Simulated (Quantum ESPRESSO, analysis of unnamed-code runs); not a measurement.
Computed results, one entry a study.

## InP (F-43m):Mg_In (−1), modes by finite differences (Quantum ESPRESSO)

The cell holds 64 atoms: 31 In, 32 P and 1 Mg. Its edges and angles: a = 11.874 Å, b = 11.874 Å, c = 11.874 Å, α = 90.0°, β = 90.0°, γ = 90.0°. It derives from InP. Nearest the centre at fractional (0.500, 0.500, 0.500): Mg57 at 0.00 Å, P46 at 2.53 Å, P53 at 2.53 Å, P8 at 2.53 Å, P31 at 2.54 Å, In44 at 4.17 Å, In50 at 4.17 Å, In59 at 4.17 Å. The cell carries charge −1.

| Item | Value |
| --- | --- |
| method | Quantum ESPRESSO plane-wave DFT, PBE, GBRV 1.5 PBE potentials; relaxation of all atoms of a defect supercell at fixed charge in a uniform background (and 2 further levels or steps) |
| program | Quantum ESPRESSO 7.5 and analysis of the unnamed code runs 0.2.0 |
| settings of one run | cutoff 612.256 eV, 295 bands, valence Mg: 10.0, In: 13.0, P: 5.0 e, potential kinds Mg: us, In: us, P: us |
| cost | 31 runs, 3 h in all on 4 MPI ranks of Arm Neoverse N1, shared host (the runs of this entry) |
| notes | The cell carries charge −1 in a uniform background. Limits: harmonic modes at zero temperature, one cell at the zone centre, and PBE’s own bond lengths, which move frequencies by a few per cent; hydrogen in a bridge or a short hydrogen bond is strongly anharmonic, and modes on the outer displaced atoms depend on the cut. |
| atoms displaced | 5 |
| highest modes | 342 (3 modes), 295 (5 modes), 283 (4 modes) cm⁻¹ |
| highest mode lies on | Mg57 and 4 P, share 1.00 |

The highest mode lies at 342 cm⁻¹, with a share of 1.00 on Mg57 and 4 P. In the relaxed cell the nearest neighbours of Mg57 are P46 at 2.53 Å, P53 at 2.53 Å and P8 at 2.53 Å.

[Hosts, paths, dates, database ids (printed as entryN), source tags and the programs' standing remarks are cut or masked in the printed files.]
